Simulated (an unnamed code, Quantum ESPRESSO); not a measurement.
# In2O2, 1 layer in a field-effect set-up, part 2 of 8

Wanted: induced charge and band edges of In2O2, 1 layer beside a charged plate.

Quantum ESPRESSO 7.5; plane-wave DFT, PBE, GBRV ultrasoft pseudopotentials; geometry by the unnamed code with PAW datasets.

So far: Starting point; Relaxation with the unnamed code.

## Step 3: SCF with pw.x: neutral sheet, no gate

The neutral sheet is the reference for densities and bands.

Level of this step: plane-wave DFT, PBE, GBRV ultrasoft pseudopotentials (Quantum ESPRESSO 7.5).

File g0.in:

```
&control
  prefix = 'g0'
  outdir = './out'
  pseudo_dir = './pseudo'
  calculation = 'scf'
  tprnfor = .true.
  tefield = .true.
  dipfield = .true.
/
&system
  ibrav = 0
  nat = 4
  ntyp = 2
  ecutwfc = 40
  ecutrho = 200
  occupations = 'smearing'
  smearing = 'fd'
  degauss = 0.004
  edir = 3
  emaxpos = 0.205443
  eopreg = 0.01
  eamp = 0.0
  nbnd = 25
/
&electrons
  conv_thr = 1e-07
  mixing_beta = 0.4
  electron_maxstep = 120
  mixing_mode = 'local-TF'
/
ATOMIC_SPECIES
  O   15.9990  o_pbe_v1.2.uspp.F.UPF
  In  114.8180  in_pbe_v1.4.uspp.F.UPF
CELL_PARAMETERS angstrom
  3.44830632654316 -0.00000000000000 0.00000000000000
  -1.72415316327158 2.98632087881698 -0.00000000000000
  0.00000000000000 0.00000000000000 26.67363734690000
ATOMIC_POSITIONS crystal
  O   0.333333333333 0.666666666667 0.416857643141
  In  -0.000000000000 -0.000000000000 0.446417362581
  In  0.000000000000 -0.000000000000 0.553582606515
  O   0.333333333333 0.666666666667 0.583142387763
K_POINTS automatic
  12 12 1 0 0 0
```

Run with:

```bash
OMP_NUM_THREADS=1 mpirun -n 4 pw.x -nk 4 -in g0.in > g0.out
```

The log of the run:

```text
Program PWSCF v.7.5 starts
[citation notice left out]

     Parallel version (MPI & OpenMP), running on       4 processor cores
     Number of MPI processes:                 4
     Threads/MPI process:                     1

     MPI processes distributed on     1 nodes
[...]
Current dimensions of program PWSCF are:
     Max number of different atomic species (ntypx) = 10
     Max number of k-points (npk) =  40000
     Max angular momentum in pseudopotentials (lmaxx) =  4
     Presently no symmetry can be used with electric field

     K-points division:     npool     =       4
     Subspace diagonalization in iterative solution of the eigenvalue problem:
     a serial algorithm will be used

     G-vector sticks info
     --------------------
     sticks:   dense  smooth     PW     G-vecs:    dense   smooth      PW
     Sum         583     475    151                88577    63209   12063

     Using Slab Decomposition

     bravais-lattice index     =            0
     lattice parameter (alat)  =       6.5164  a.u.
     unit-cell volume          =    1853.6219 (a.u.)^3
     number of atoms/cell      =            4
     number of atomic types    =            2
     number of electrons       =        38.00
     number of Kohn-Sham states=           25
     kinetic-energy cutoff     =      40.0000  Ry
     charge density cutoff     =     200.0000  Ry
     scf convergence threshold =      1.0E-07
     mixing beta               =       0.4000
     number of iterations used =            8  local-TF  mixing
     Exchange-correlation=  SLA  PW   PBX  PBC
                           (   1   4   3   4   0   0   0)

     celldm(1)=   6.516355  celldm(2)=   0.000000  celldm(3)=   0.000000
     celldm(4)=   0.000000  celldm(5)=   0.000000  celldm(6)=   0.000000

     crystal axes: (cart. coord. in units of alat)
               a(1) = (   1.000000  -0.000000   0.000000 )
               a(2) = (  -0.500000   0.866025  -0.000000 )
               a(3) = (   0.000000   0.000000   7.735286 )

     reciprocal axes: (cart. coord. in units 2 pi/alat)
               b(1) = (  1.000000  0.577350 -0.000000 )
               b(2) = (  0.000000  1.154701 -0.000000 )
               b(3) = (  0.000000  0.000000  0.129278 )

     PseudoPot. # 1 for O  read from file:
     ./pseudo/o_pbe_v1.2.uspp.F.UPF
     Pseudo is Ultrasoft + core correction, Zval =  6.0
     Generated by new atomic code, or converted to UPF format
     Using radial grid of  737 points,  5 beta functions with:
                l(1) =   0
                l(2) =   0
                l(3) =   1
                l(4) =   1
                l(5) =   2
     Q(r) pseudized with  8 coefficients,  rinner =    0.900   0.900   0.900
                                                       0.900   0.900

     PseudoPot. # 2 for In read from file:
     ./pseudo/in_pbe_v1.4.uspp.F.UPF
     Pseudo is Ultrasoft + core correction, Zval = 13.0
     Generated by new atomic code, or converted to UPF format
     Using radial grid of  889 points,  6 beta functions with:
                l(1) =   0
                l(2) =   0
                l(3) =   1
                l(4) =   1
                l(5) =   2
                l(6) =   2
     Q(r) pseudized with  6 coefficients,  rinner =    1.400   1.400   1.400
                                                       1.400   1.400

     atomic species   valence    mass     pseudopotential
     O                 6.00    15.99900     O ( 1.00)
     In               13.00   114.81800     In( 1.00)

     No symmetry found

   Cartesian axes

     site n.     atom                  positions (alat units)
         1        O      tau(   1) = (  -0.0000000   0.5773503   3.2245133  )
         2        In     tau(   2) = (   0.0000000   0.0000000   3.4531662  )
         3        In     tau(   3) = (   0.0000000   0.0000000   4.2821201  )
         4        O      tau(   4) = (  -0.0000000   0.5773503   4.5107734  )

     number of k points=    74  Fermi-Dirac smearing, width (Ry)=  0.0040
                       cart. coord. in units 2pi/alat
        k(    1) = (   0.0000000   0.0000000   0.0000000), wk =   0.0138889
        k(    2) = (   0.0000000   0.0962250   0.0000000), wk =   0.0277778
        k(    3) = (   0.0000000   0.1924501   0.0000000), wk =   0.0277778
        k(    4) = (   0.0000000   0.2886751   0.0000000), wk =   0.0277778
        k(    5) = (   0.0000000   0.3849002   0.0000000), wk =   0.0277778
        k(    6) = (   0.0000000   0.4811252   0.0000000), wk =   0.0277778
        k(    7) = (   0.0000000  -0.5773503   0.0000000), wk =   0.0138889
        k(    8) = (   0.0833333   0.0481125   0.0000000), wk =   0.0277778
        k(    9) = (   0.0833333   0.1443376   0.0000000), wk =   0.0277778
        k(   10) = (   0.0833333   0.2405626   0.0000000), wk =   0.0277778
[...]
k(   74) = (  -0.5000000  -0.8660254   0.0000000), wk =   0.0138889

     Dense  grid:    88577 G-vectors     FFT dimensions: (  30,  30, 240)

     Smooth grid:    63209 G-vectors     FFT dimensions: (  27,  27, 216)

     Initial potential from superposition of free atoms

     starting charge      35.0000, renormalised to      38.0000

     negative rho (up, down):  6.081E-04 0.000E+00

     Adding external electric field

     Computed dipole along edir(3) :
        Dipole                0.0000 Ry au,          0.0000 Debye
        Dipole field          0.0000 Ry au,

        Potential amp.       -0.0000 Ry
        Total length         49.9018 bohr

     Starting wfcs are   26 randomized atomic wfcs

     Self-consistent Calculation

     iteration #  1     ecut=    40.00 Ry     beta= 0.40
     Davidson diagonalization with overlap
     ethr =  1.00E-02,  avg # of iterations =  6.6

     negative rho (up, down):  5.950E-03 0.000E+00

     Adding external electric field

     Computed dipole along edir(3) :
        Dipole                0.0395 Ry au,          0.1003 Debye
        Dipole field          0.0003 Ry au,

        Potential amp.       -0.0267 Ry
        Total length         49.9018 bohr

     total energy              =    -331.96072202 Ry
     estimated scf accuracy    <       3.59295352 Ry

     iteration #  2     ecut=    40.00 Ry     beta= 0.40
[...]
total energy              =    -331.58333947 Ry
     estimated scf accuracy    <       0.00079451 Ry

     iteration # 12     ecut=    40.00 Ry     beta= 0.40
[...]
c_bands:  1 eigenvalues not converged
     c_bands:  1 eigenvalues not converged
[...]
negative rho (up, down):  4.908E-03 0.000E+00

[...]
Dipole                0.0262 Ry au,          0.0665 Debye
[...]
total energy              =    -331.58329311 Ry
     estimated scf accuracy    <       0.00033655 Ry

     iteration # 13     ecut=    40.00 Ry     beta= 0.40
[...]
negative rho (up, down):  4.117E-03 0.000E+00

[...]
Dipole                0.0201 Ry au,          0.0512 Debye
[...]
total energy              =    -331.58328315 Ry
     estimated scf accuracy    <       0.00009550 Ry

     iteration # 14     ecut=    40.00 Ry     beta= 0.40
[...]
negative rho (up, down):  1.906E-03 0.000E+00

[...]
Dipole                0.0129 Ry au,          0.0327 Debye
[...]
total energy              =    -331.58324606 Ry
     estimated scf accuracy    <       0.00005168 Ry

     iteration # 15     ecut=    40.00 Ry     beta= 0.40
[...]
negative rho (up, down):  1.500E-03 0.000E+00

[...]
Dipole                0.0087 Ry au,          0.0221 Debye
[...]
total energy              =    -331.58324494 Ry
     estimated scf accuracy    <       0.00001942 Ry

     iteration # 16     ecut=    40.00 Ry     beta= 0.40
[...]
negative rho (up, down):  1.050E-03 0.000E+00

[...]
Dipole                0.0071 Ry au,          0.0181 Debye
[...]
total energy              =    -331.58324660 Ry
     estimated scf accuracy    <       0.00001076 Ry

     iteration # 17     ecut=    40.00 Ry     beta= 0.40
[...]
negative rho (up, down):  6.530E-04 0.000E+00

[...]
Dipole                0.0014 Ry au,          0.0035 Debye
[...]
total energy              =    -331.58324184 Ry
     estimated scf accuracy    <       0.00000574 Ry

     iteration # 18     ecut=    40.00 Ry     beta= 0.40
[...]
negative rho (up, down):  5.191E-04 0.000E+00

[...]
Dipole               -0.0006 Ry au,         -0.0015 Debye
[...]
total energy              =    -331.58324210 Ry
     estimated scf accuracy    <       0.00000132 Ry

     iteration # 19     ecut=    40.00 Ry     beta= 0.40
[...]
negative rho (up, down):  4.313E-04 0.000E+00

[...]
Dipole               -0.0014 Ry au,         -0.0036 Debye
[...]
total energy              =    -331.58324219 Ry
     estimated scf accuracy    <       0.00000067 Ry

     iteration # 20     ecut=    40.00 Ry     beta= 0.40
[...]
negative rho (up, down):  3.997E-04 0.000E+00

[...]
Dipole               -0.0010 Ry au,         -0.0026 Debye
[...]
total energy              =    -331.58324226 Ry
     estimated scf accuracy    <       0.00000016 Ry

     iteration # 21     ecut=    40.00 Ry     beta= 0.40
[...]
negative rho (up, down):  3.945E-04 0.000E+00

[...]
Dipole               -0.0001 Ry au,         -0.0003 Debye
[...]
End of self-consistent calculation

          k = 0.0000 0.0000 0.0000 (  8033 PWs)   bands (ev):

   -20.5382 -20.5181 -16.4302 -16.4302 -16.3869 -16.3869 -16.3613 -16.1685
   -16.1685 -16.0035 -16.0035 -15.8739  -8.6246  -5.7586  -4.5976  -4.5976
    -4.5650  -4.5650  -3.6228  -2.5183   0.4100   3.0388   3.1357   3.5634
     3.8313

          k = 0.0000 0.0962 0.0000 (  8001 PWs)   bands (ev):

   -20.5274 -20.5085 -16.4567 -16.4128 -16.3681 -16.3670 -16.3020 -16.1735
   -16.1683 -16.0179 -16.0050 -15.8430  -8.5501  -5.8227  -4.8666  -4.8036
    -4.6588  -4.6217  -3.5090  -2.1805   0.6263   3.1343   3.2535   3.6801
     3.9326

          k = 0.0000 0.1925 0.0000 (  7975 PWs)   bands (ev):

   -20.5000 -20.4839 -16.4696 -16.3692 -16.3170 -16.3084 -16.2364 -16.1637
   -16.1414 -16.0407 -16.0083 -15.7715  -8.3635  -6.1600  -5.3951  -5.0700
    -4.8257  -4.7757  -3.3352  -1.4706   1.1502   3.4097   3.6059   3.9810
     4.0612

          k = 0.0000 0.2887 0.0000 (  7931 PWs)   bands (ev):

   -20.4675 -20.4545 -16.4579 -16.3241 -16.2522 -16.2494 -16.2334 -16.1408
   -16.0386 -16.0089 -15.9960 -15.6810  -8.1997  -6.7792  -5.8296  -5.0759
    -5.0525  -4.9844  -3.1969  -0.6628   1.4692   2.8733   3.7934   4.1916
     4.6077

          k = 0.0000 0.3849 0.0000 (  7920 PWs)   bands (ev):

   -20.4407 -20.4300 -16.4405 -16.3021 -16.2733 -16.2010 -16.1891 -16.0927
   -16.0002 -15.9742 -15.8170 -15.5822  -8.2553  -7.4064  -5.8916  -5.2785
    -5.1916  -4.9840  -3.1106   0.1439   0.6480   3.1488   3.6679   4.7588
     4.9900

          k = 0.0000 0.4811 0.0000 (  7878 PWs)   bands (ev):

   -20.4246 -20.4150 -16.4328 -16.2974 -16.2813 -16.2037 -16.1550 -16.0441
   -15.9823 -15.8958 -15.6622 -15.4931  -8.4687  -7.8614  -5.6485  -5.4436
    -5.3425  -4.8964  -3.0903  -0.2135   0.8770   2.9377   3.7298   5.3174
     5.8493

[...]
the Fermi energy is    -2.6269 ev

!    total energy              =    -331.58324226 Ry
     estimated scf accuracy    <       0.00000004 Ry
     smearing contrib. (-TS)   =      -0.00006754 Ry
     internal energy E=F+TS    =    -331.58317472 Ry

     The total energy is F=E-TS. E is the sum of the following terms:
     one-electron contribution =   -2569.75502517 Ry
     hartree contribution      =    1300.03864406 Ry
     xc contribution           =     -90.21221050 Ry
     ewald contribution        =    1028.34541688 Ry
     electric field correction =       0.00000000 Ry

     convergence has been achieved in  21 iterations

     negative rho (up, down):  3.945E-04 0.000E+00

     Forces acting on atoms (cartesian axes, Ry/au):

     atom    1 type  1   force =    -0.00000005   -0.00000000    0.00187763
     atom    2 type  2   force =     0.00000006    0.00000001   -0.00153825
     atom    3 type  2   force =     0.00000005    0.00000003    0.00149314
     atom    4 type  1   force =    -0.00000005   -0.00000004   -0.00183252

     Total force =     0.003388     Total SCF correction =     0.000394
     SCF correction compared to forces is large: reduce conv_thr to get better values

[...]
=------------------------------------------------------------------------------=
   JOB DONE.
=------------------------------------------------------------------------------=
[key lines of the parts left out:]
Dipole field         -0.0000 Ry au,
```

Read from the output:

- free energy: -4511.4198 eV
- energy at zero smearing: -4511.4194 eV
- Fermi energy: -2.627 eV
- dipole along the normal: -6.25e-5 e·Å
- valence top, on the run's zero: -2.867 eV
- conduction bottom, on the run's zero: -2.518 eV
- gap by band count: 0.3491 eV

The run needed 21 iterations to bring the estimated error under 1e-07 Ry.

## Step 4: Valence density

plot_num = 0 writes the valence density.

File g0.rho.in:

```
&inputpp
  prefix = 'g0'
  outdir = './out'
  filplot = 'g0.rho.dat'
  plot_num = 0
/
```

Run with:

```bash
OMP_NUM_THREADS=1 mpirun -n 4 pp.x -in g0.rho.in > g0.rho.out
```

The log of the run:

```text
[banner, memory and clock lines left out]
Program POST-PROC v.7.5 starts

          URL

     ./out/g0.save/

     IMPORTANT: XC functional enforced from input :
     Exchange-correlation= PBE
                           (   1   4   3   4   0   0   0)
     Any further DFT definition will be discarded
     Please, verify this is what you really want

     negative rho (up, down):  3.945E-04 0.000E+00

     Adding external electric field

     Computed dipole along edir(3) :
        Dipole               -0.0001 Ry au,         -0.0003 Debye
        Dipole field         -0.0000 Ry au,

        Potential amp.        0.0001 Ry
        Total length         49.9018 bohr

     Calling punch_plot, plot_num =   0
     Writing data to file  g0.rho.dat
     Message from routine chdens:
     namelist plot not found or invalid, exiting
```

Numbers from this step:

| Quantity | Value |
| --- | --- |
| electrons by integration | 38.00 e |

Mean over planes. The valence density, planar mean by z:

```
z (Å)  valence density, planar mean (e/Å³)
  8.0                               4.7e-5
  8.5                               2.3e-4
  9.0                              0.00110
  9.5                              0.00577
 10.0                               0.0321
 10.5                                0.201
 11.0                                0.740
 11.5                                 1.04
 12.0                                 1.14
 12.5                                0.396
 13.0                                0.119
 13.5                                0.104
 14.0                                0.225
 14.5                                0.922
 15.0                                 1.16
 15.5                                0.853
 16.0                                0.359
 16.5                               0.0612
 17.0                               0.0103
 17.5                              0.00196
 18.0                               3.9e-4
 18.5                               8.1e-5
```

Valence density in the ca plane at fractional y = 0.667, with atoms of O within 0.2 Å of it. It is the smooth field of the valence electrons, not physical close to the nuclei.

Ten steps, logarithmic in the rise over the least value, from '0' (0.0 e/Å³) to '9' (6.5 e/Å³), each cell a mean:
```
00000000000000000001123433222344321000000000
00000000000000000000123443222344321000000000
00000000000000000001233332212233332100000000
00000000000000000013454322111223454210000000
00000000000000000025787421111135787420000000
00000000000000000136998531101136999631000000
00000000000000000136898521101135898520000000
00000000000000000024665421111124666310000000
00000000000000000012333332111233433100000000
```
Columns run along c (16.0 Å, from fractional 0.13 to 0.73 of the cell), rows up along a (3.4 Å). Atoms in or near the plane, at fractional coordinates: O at (0.42, 0.33), O at (0.58, 0.33).

## Step 5: Electrostatic potential

The neutral sheet's potential is written as the reference.

File g0.pot.in:

```
&inputpp
  prefix = 'g0'
  outdir = './out'
  filplot = 'g0.pot.dat'
  plot_num = 11
/
```

Run with:

```bash
OMP_NUM_THREADS=1 mpirun -n 4 pp.x -in g0.pot.in > g0.pot.out
```

[end of part 2 of 8]

[Logs are printed without paths, hosts, clocks, repeated set-up lines and the standing remarks that a program may print on its own settings, such as how far it seeks lower states.]

[Hosts, paths, dates, database ids (printed as entryN), source tags and the programs' standing remarks are cut or masked in the printed files.]

[Maps of the electrostatic potential energy from the unnamed code leave out the sawtooth potential of an applied field or a dipole correction, so their vacuum need not be flat; planar profiles and work functions include it.]
